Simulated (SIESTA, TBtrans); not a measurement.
**Transport through 5 layers of MgO(001) between ordered FeCo, Co at both faces (100) leads (relaxed at zero bias, lead layers held)**

Aim: how much does the transmission of 5 layers of MgO(001) between ordered FeCo, Co at both faces (100) leads (relaxed at zero bias, lead layers held) hang on the level of theory, and what does each level cost? The current runs along the third cell vector; the first and last atoms are layers of the leads.

Calculated with SIESTA 5.4.2 and TBtrans 5.4.2; PBE, numerical atomic orbitals (DZP), PseudoDojo norm-conserving files converted to PSML; other levels are named step by step, in the first sound run; inputs show where later runs differ.

Report form: the programs' logs are mostly left out.

### Step 1. The structure

The cell holds 27 atoms: 8 Fe, 9 Co, 5 O and 5 Mg. Cell: a = 2.857 Å, b = 2.857 Å, c = 35.576 Å, α = 90.0°, β = 90.0°, γ = 90.0°. Regions: left electrode layer, 6 atoms (3 Fe and 3 Co); scattering region, 15 atoms (2 Fe, 3 Co, 5 O and 5 Mg); right electrode layer, 6 atoms (3 Fe and 3 Co). The structure's axis is c.

### Step 2. Relaxation with the leads held

The cell was put together by a script, and a conductance hangs on how the channel binds, so the channel relaxes first, in a cell of fixed length. The input lists the atoms that are held; the electrode layers are among them, since they must match the electrode run.

RELAX.fdf

```
SystemLabel RELAX
NumberOfAtoms 27
NumberOfSpecies 4
%block ChemicalSpeciesLabel
  1 26 Fe
  2 27 Co
  3 8 O
  4 12 Mg
%endblock ChemicalSpeciesLabel
LatticeConstant 1.0 Ang
%block LatticeVectors
  2.857000 0.000000 0.000000
  0.000000 2.857000 0.000000
  0.000000 0.000000 35.576000
%endblock LatticeVectors
AtomicCoordinatesFormat Ang
%block AtomicCoordinatesAndAtomicSpecies
  0.000000 0.000000 0.714250 1
  1.428500 1.428500 2.142750 2
  0.000000 0.000000 3.571250 1
  1.428500 1.428500 4.999750 2
  0.000000 0.000000 6.428250 1
  1.428500 1.428500 7.856750 2
  0.000000 0.000000 9.285250 1
  1.428500 1.428500 10.713750 2
  1.428500 1.428500 12.713750 3
  0.000000 0.000000 12.713750 4
  0.000000 0.000000 14.893750 3
  1.428500 1.428500 14.893750 4
  1.428500 1.428500 17.073750 3
  0.000000 0.000000 17.073750 4
  0.000000 0.000000 19.253750 3
  1.428500 1.428500 19.253750 4
  1.428500 1.428500 21.433750 3
  0.000000 0.000000 21.433750 4
  1.428500 1.428500 23.433750 2
  0.000000 0.000000 24.862250 1
  1.428500 1.428500 26.290750 2
  0.000000 0.000000 27.719250 1
  1.428500 1.428500 29.147750 2
  0.000000 0.000000 30.576250 1
  1.428500 1.428500 32.004750 2
  0.000000 0.000000 33.433250 1
  1.428500 1.428500 34.861750 2
%endblock AtomicCoordinatesAndAtomicSpecies
%block DM.InitSpin
  1 2.60
  2 1.80
  3 2.60
  4 1.80
  5 2.60
  6 1.80
  7 2.60
  8 1.80
  19 1.80
  20 2.60
  21 1.80
  22 2.60
  23 1.80
  24 2.60
  25 1.80
  26 2.60
  27 1.80
%endblock DM.InitSpin
XC.Functional GGA
XC.Authors PBE
PAO.BasisSize DZP
PAO.EnergyShift 0.01 Ry
PAO.SplitNorm 0.15
Mesh.Cutoff 200 Ry
ElectronicTemperature 1200 K
Spin polarized
MaxSCFIterations 100
SCF.MustConverge false
SCF.DM.Tolerance 0.001
SCF.H.Tolerance 0.01 eV
SCF.Mixer.Method Pulay
SCF.Mixer.Weight 0.1
SCF.Mixer.History 8
WriteMullikenPop 1
%block kgrid.MonkhorstPack
  4 0 0 0.0
  0 4 0 0.0
  0 0 1 0.0
%endblock kgrid.MonkhorstPack
Diag.ParallelOverK true
MD.TypeOfRun Broyden
MD.Steps 14
MD.MaxForceTol 0.1 eV/Ang
MD.MaxDispl 0.15 Ang
Geometry.Must.Converge false
WriteForces true
WriteMDXmol true
%block Geometry.Constraints
  atom [1 -- 6]
  atom [22 -- 27]
%endblock Geometry.Constraints
```

On the command line:

```console
$ OMP_NUM_THREADS=1 mpirun -n 4 siesta RELAX.fdf > relax.out
```

Run time: 8 min. Hardware: 4 MPI ranks of Arm Neoverse V2, shared host; peak memory 1.2 GiB.

Relaxation path:

| step | energy less that of the first step (eV) |
| --- | --- |
| 1 | 0.0000 |
| 2 | -0.2268 |
| 3 | -0.3318 |
| 4 | -0.3522 |
| 5 | -0.3541 |
| 6 | -0.3619 |

The atoms that moved most (Å):

| atom | dx | dy | dz | length |
| --- | --- | --- | --- | --- |
| Co19 | 0.000 | 0.000 | 0.143 | 0.143 |
| Co8 | 0.000 | 0.000 | -0.143 | 0.143 |
| Mg10 | 0.000 | 0.000 | -0.043 | 0.043 |
| Co21 | 0.000 | 0.000 | 0.036 | 0.036 |
| Mg18 | 0.000 | 0.000 | 0.030 | 0.030 |
| O17 | 0.000 | 0.000 | -0.028 | 0.028 |
| O9 | 0.000 | 0.000 | 0.022 | 0.022 |
| Fe7 | 0.000 | 0.000 | 0.020 | 0.020 |

Final coordinates:

```xyz
27
Lattice="2.8570 0.0000 0.0000 0.0000 2.8570 0.0000 0.0000 0.0000 35.5760" Properties=species:S:1:pos:R:3 pbc="T T T"
Fe    0.0000    0.0000    0.7143
Co    1.4285    1.4285    2.1428
Fe    0.0000    0.0000    3.5713
Co    1.4285    1.4285    4.9998
Fe    0.0000    0.0000    6.4283
Co    1.4285    1.4285    7.8568
Fe    0.0000    0.0000    9.3057
Co    1.4285    1.4285   10.5708
O     1.4285    1.4285   12.7360
Mg    0.0000    0.0000   12.6705
O     0.0000    0.0000   14.8982
Mg    1.4285    1.4285   14.9005
O     1.4285    1.4285   17.0754
Mg    0.0000    0.0000   17.0758
O     0.0000    0.0000   19.2472
Mg    1.4285    1.4285   19.2371
O     1.4285    1.4285   21.4055
Mg    0.0000    0.0000   21.4634
Co    1.4285    1.4285   23.5768
Fe    0.0000    0.0000   24.8429
Co    1.4285    1.4285   26.3264
Fe    0.0000    0.0000   27.7193
Co    1.4285    1.4285   29.1478
Fe    0.0000    0.0000   30.5763
Co    1.4285    1.4285   32.0048
Fe    0.0000    0.0000   33.4333
Co    1.4285    1.4285   34.8618
```

Numbers from this step:

| Quantity | Value |
| --- | --- |
| free energy | -75086.0662 eV |
| Fermi energy | -4.141 eV |
| orbitals | 433 |
| largest force component on a free atom | 0.08889 eV/Å |
| geometry steps | 7 |

Mulliken moment by element, in μB:

| element | atoms | mean | spread (r.m.s.) | least | largest |
| --- | --- | --- | --- | --- | --- |
| Fe | 8 | 2.93 | 0.05 | 2.84 | 2.98 |
| Co | 9 | 1.74 | 0.04 | 1.68 | 1.78 |
| O | 5 | 0.01 | 0.01 | 0.00 | 0.02 |
| Mg | 5 | -0.02 | 0.03 | -0.05 | 0.00 |

The atoms farthest from the mean of their element:

| atom | x, y, z (Å) | Mulliken moment (μB) |
| --- | --- | --- |
| Fe7 | 0.00, 0.00, 9.31 | 2.84 |
| Fe20 | 0.00, 0.00, 24.84 | 2.85 |
| Co8 | 1.43, 1.43, 10.57 | 1.68 |
| Co19 | 1.43, 1.43, 23.58 | 1.69 |
| Co27 | 1.43, 1.43, 34.86 | 1.78 |
| Fe26 | 0.00, 0.00, 33.43 | 2.98 |
| Fe1 | 0.00, 0.00, 0.71 | 2.98 |
| Co2 | 1.43, 1.43, 2.14 | 1.78 |

The path lists 6 of the run's 7 geometries; the energy of the last one is missing from the table. From the first geometry to the last the energy changes by -0.366 eV.

### Step 3. The electrode

This step: PBE, numerical atomic orbitals (DZP), PseudoDojo norm-conserving files converted to PSML; periodic bulk run (SIESTA 5.4.2).

System of this step: principal layer of the lead. The cell holds 6 atoms: 3 Fe and 3 Co. Its edges and angles: a = 2.857 Å, b = 2.857 Å, c = 8.571 Å, α = 90.0°, β = 90.0°, γ = 90.0°. The structure's axis is c.

The half-infinite leads enter through self-energies, which come from the Hamiltonian of one bulk principal layer. This run also gives the lead's Fermi level, to which the junction is matched.

ELEC.fdf

```
SystemLabel ELEC
NumberOfAtoms 6
NumberOfSpecies 4
%block ChemicalSpeciesLabel
  1 26 Fe
  2 27 Co
  3 8 O
  4 12 Mg
%endblock ChemicalSpeciesLabel
LatticeConstant 1.0 Ang
%block LatticeVectors
  2.857000 0.000000 0.000000
  0.000000 2.857000 0.000000
  0.000000 0.000000 8.571000
%endblock LatticeVectors
AtomicCoordinatesFormat Ang
%block AtomicCoordinatesAndAtomicSpecies
  0.000000 0.000000 0.714250 1
  1.428500 1.428500 2.142750 2
  0.000000 0.000000 3.571250 1
  1.428500 1.428500 4.999750 2
  0.000000 0.000000 6.428250 1
  1.428500 1.428500 7.856750 2
%endblock AtomicCoordinatesAndAtomicSpecies
%block DM.InitSpin
  1 2.60
  2 1.80
  3 2.60
  4 1.80
  5 2.60
  6 1.80
%endblock DM.InitSpin
XC.Functional GGA
XC.Authors PBE
PAO.BasisSize DZP
PAO.EnergyShift 0.01 Ry
PAO.SplitNorm 0.15
Mesh.Cutoff 300 Ry
ElectronicTemperature 300 K
Spin polarized
MaxSCFIterations 200
SCF.MustConverge true
SCF.DM.Tolerance 0.0001
SCF.H.Tolerance 0.001 eV
SCF.Mixer.Method Pulay
SCF.Mixer.Weight 0.05
SCF.Mixer.History 10
WriteMullikenPop 1
%block kgrid.MonkhorstPack
  10 0 0 0.0
  0 10 0 0.0
  0 0 12 0.0
%endblock kgrid.MonkhorstPack
Diag.ParallelOverK true
TS.HS.Save true
TS.DE.Save true
```

On the command line:

```console
$ OMP_NUM_THREADS=1 mpirun -n 4 siesta ELEC.fdf > periodic.lead.out
```

Elapsed: 56 s, on 4 MPI ranks; peak memory 0.82 GiB.

Numbers from this step:

- free energy: -22719.1618 eV
- Fermi energy: -3.780 eV
- orbitals: 114
- largest coupling past the next principal layer: 0 eV

Mulliken moment by atom:

| atom | Mulliken moment (μB) |
| --- | --- |
| Fe1 | 2.92 |
| Co2 | 1.74 |
| Fe3 | 2.92 |
| Co4 | 1.74 |
| Fe5 | 2.92 |
| Co6 | 1.74 |

SIESTA lists orbital radii in bohr. The longest on the lead's atoms, 6.58 bohr, is 3.48 Å, so two such orbitals overlap up to 6.96 Å; the nearest atoms of layers two apart are 10.20 Å apart. The projectors of the pseudopotentials let the Hamiltonian reach a little farther than the overlap.

A principal layer may touch only the next one. The stored Hamiltonian has no element past the next layer.

### Step 4. The junction at zero bias, case PBE, DZP, periodic

This step: PBE, numerical atomic orbitals (DZP), PseudoDojo norm-conserving files converted to PSML; periodic run of the junction (SIESTA 5.4.2).

System of this step: 5 layers of MgO(001) between ordered FeCo, Co at both faces (100) leads as built, then relaxed. The cell holds 27 atoms: 8 Fe, 9 Co, 5 O and 5 Mg. Cell: a = 2.857 Å, b = 2.857 Å, c = 35.576 Å, α = 90.0°, β = 90.0°, γ = 90.0°. Regions: left electrode layer, 6 atoms (3 Fe and 3 Co); scattering region, 15 atoms (2 Fe, 3 Co, 5 O and 5 Mg); right electrode layer, 6 atoms (3 Fe and 3 Co). The structure's axis is c.

The junction runs as a periodic cell, and its Hamiltonian is saved for the transmission.

DEV.fdf

```
SystemLabel DEV
NumberOfAtoms 27
NumberOfSpecies 4
%block ChemicalSpeciesLabel
  1 26 Fe
  2 27 Co
  3 8 O
  4 12 Mg
%endblock ChemicalSpeciesLabel
LatticeConstant 1.0 Ang
%block LatticeVectors
  2.857000 0.000000 0.000000
  0.000000 2.857000 0.000000
  0.000000 0.000000 35.576000
%endblock LatticeVectors
AtomicCoordinatesFormat Ang
%block AtomicCoordinatesAndAtomicSpecies
  0.000000 0.000000 0.714250 1
  1.428500 1.428500 2.142750 2
  0.000000 0.000000 3.571250 1
  1.428500 1.428500 4.999750 2
  0.000000 0.000000 6.428250 1
  1.428500 1.428500 7.856750 2
  -0.000000 0.000000 9.305670 1
  1.428500 1.428500 10.570792 2
  1.428500 1.428500 12.736002 3
  -0.000000 -0.000000 12.670524 4
  0.000000 -0.000000 14.898237 3
  1.428500 1.428500 14.900485 4
  1.428500 1.428500 17.075434 3
  0.000000 -0.000000 17.075816 4
  0.000000 0.000000 19.247157 3
  1.428500 1.428500 19.237115 4
  1.428500 1.428500 21.405517 3
  0.000000 -0.000000 21.463358 4
  1.428500 1.428500 23.576777 2
  0.000000 -0.000000 24.842893 1
  1.428500 1.428500 26.326426 2
  0.000000 0.000000 27.719250 1
  1.428500 1.428500 29.147750 2
  0.000000 0.000000 30.576250 1
  1.428500 1.428500 32.004750 2
  0.000000 0.000000 33.433250 1
  1.428500 1.428500 34.861750 2
%endblock AtomicCoordinatesAndAtomicSpecies
%block DM.InitSpin
  1 2.60
  2 1.80
  3 2.60
  4 1.80
  5 2.60
  6 1.80
  7 2.60
  8 1.80
  19 1.80
  20 2.60
  21 1.80
  22 2.60
  23 1.80
  24 2.60
  25 1.80
  26 2.60
  27 1.80
%endblock DM.InitSpin
XC.Functional GGA
XC.Authors PBE
PAO.BasisSize DZP
PAO.EnergyShift 0.01 Ry
PAO.SplitNorm 0.15
Mesh.Cutoff 300 Ry
ElectronicTemperature 300 K
Spin polarized
MaxSCFIterations 200
SCF.MustConverge true
SCF.DM.Tolerance 0.0001
SCF.H.Tolerance 0.001 eV
SCF.Mixer.Method Pulay
SCF.Mixer.Weight 0.05
SCF.Mixer.History 10
WriteMullikenPop 1
%block kgrid.MonkhorstPack
  10 0 0 0.0
  0 10 0 0.0
  0 0 2 0.0
%endblock kgrid.MonkhorstPack
%block TS.Elecs
  Left
  Right
%endblock TS.Elecs
%block TS.Elec.Left
  HS ELEC.TSHS
  DM-init bulk
  chemical-potential Left
  semi-inf-direction -A3
  electrode-position 1
  bulk true
  Eta 0.0001 eV
  Out-of-core false
  tbt.Out-of-core false
%endblock TS.Elec.Left
%block TS.Elec.Right
  HS ELEC.TSHS
  DM-init bulk
  chemical-potential Right
  semi-inf-direction +A3
  electrode-position end -1
  bulk true
  Eta 0.0001 eV
  Out-of-core false
  tbt.Out-of-core false
%endblock TS.Elec.Right
%block TS.ChemPots
  Left
  Right
%endblock TS.ChemPots
%block TS.ChemPot.Left
  mu V/2
  contour.eq
    begin
      C-Left
      T-Left
    end
%endblock TS.ChemPot.Left
%block TS.Contour.C-Left
  part circle
  from -120.0 eV + V/2 to -10 kT + V/2
  points 40
  method g-legendre
%endblock TS.Contour.C-Left
%block TS.Contour.T-Left
  part tail
  from prev to inf
  points 10
  method g-fermi
%endblock TS.Contour.T-Left
%block TS.ChemPot.Right
  mu -V/2
  contour.eq
    begin
      C-Right
      T-Right
    end
%endblock TS.ChemPot.Right
%block TS.Contour.C-Right
  part circle
  from -120.0 eV - V/2 to -10 kT - V/2
  points 40
  method g-legendre
%endblock TS.Contour.C-Right
%block TS.Contour.T-Right
  part tail
  from prev to inf
  points 10
  method g-fermi
%endblock TS.Contour.T-Right
TS.Elecs.Neglect.Principal true
TS.Contours.Eq.Pole 2.5 eV
%block TS.Contours.nEq
  neq
%endblock TS.Contours.nEq
%block TS.Contour.nEq.neq
  part line
  from -|V|/2 - 5 kT to |V|/2 + 5 kT
  delta 0.02 eV
  method mid-rule
%endblock TS.Contour.nEq.neq
Diag.ParallelOverK true
SaveElectrostaticPotential true
DM.UseSaveDM true
SolutionMethod diagon
TS.HS.Save true
```

On the command line:

```console
$ OMP_NUM_THREADS=1 mpirun -n 4 siesta DEV.fdf > periodic.scf0.out
```

It took 10 min on 4 MPI ranks; peak memory 1.2 GiB.

This step gave:

```
free energy  : -75086.3990 eV
Fermi energy : -4.007 eV
orbitals     : 433
```

Mulliken moment by element, in μB:

| element | atoms | mean | spread (r.m.s.) | least | largest |
| --- | --- | --- | --- | --- | --- |
| Fe | 8 | 2.89 | 0.04 | 2.81 | 2.92 |
| Co | 9 | 1.70 | 0.03 | 1.66 | 1.73 |
| O | 5 | 0.01 | 0.01 | 0.00 | 0.02 |
| Mg | 5 | -0.02 | 0.03 | -0.06 | 0.00 |

The atoms farthest from the mean of their element:

| atom | x, y, z (Å) | Mulliken moment (μB) |
| --- | --- | --- |
| Fe7 | 0.00, 0.00, 9.31 | 2.81 |
| Fe20 | 0.00, 0.00, 24.84 | 2.82 |
| Co8 | 1.43, 1.43, 10.57 | 1.66 |
| Mg10 | 0.00, 0.00, 12.67 | -0.06 |
| Mg18 | 0.00, 0.00, 21.46 | -0.06 |
| Co6 | 1.43, 1.43, 7.86 | 1.66 |
| Co2 | 1.43, 1.43, 2.14 | 1.73 |
| Co25 | 1.43, 1.43, 32.00 | 1.73 |

This run is periodic; the leads' self-energies come in only at the next step.

[end of part 1 of 2]

[Logs are printed without paths, hosts, clocks, repeated set-up lines and the standing remarks that a program may print on its own settings, such as how far it seeks lower states.]

[Hosts, paths, dates, database ids (printed as entryN), source tags and the programs' standing remarks are cut or masked in the printed files.]
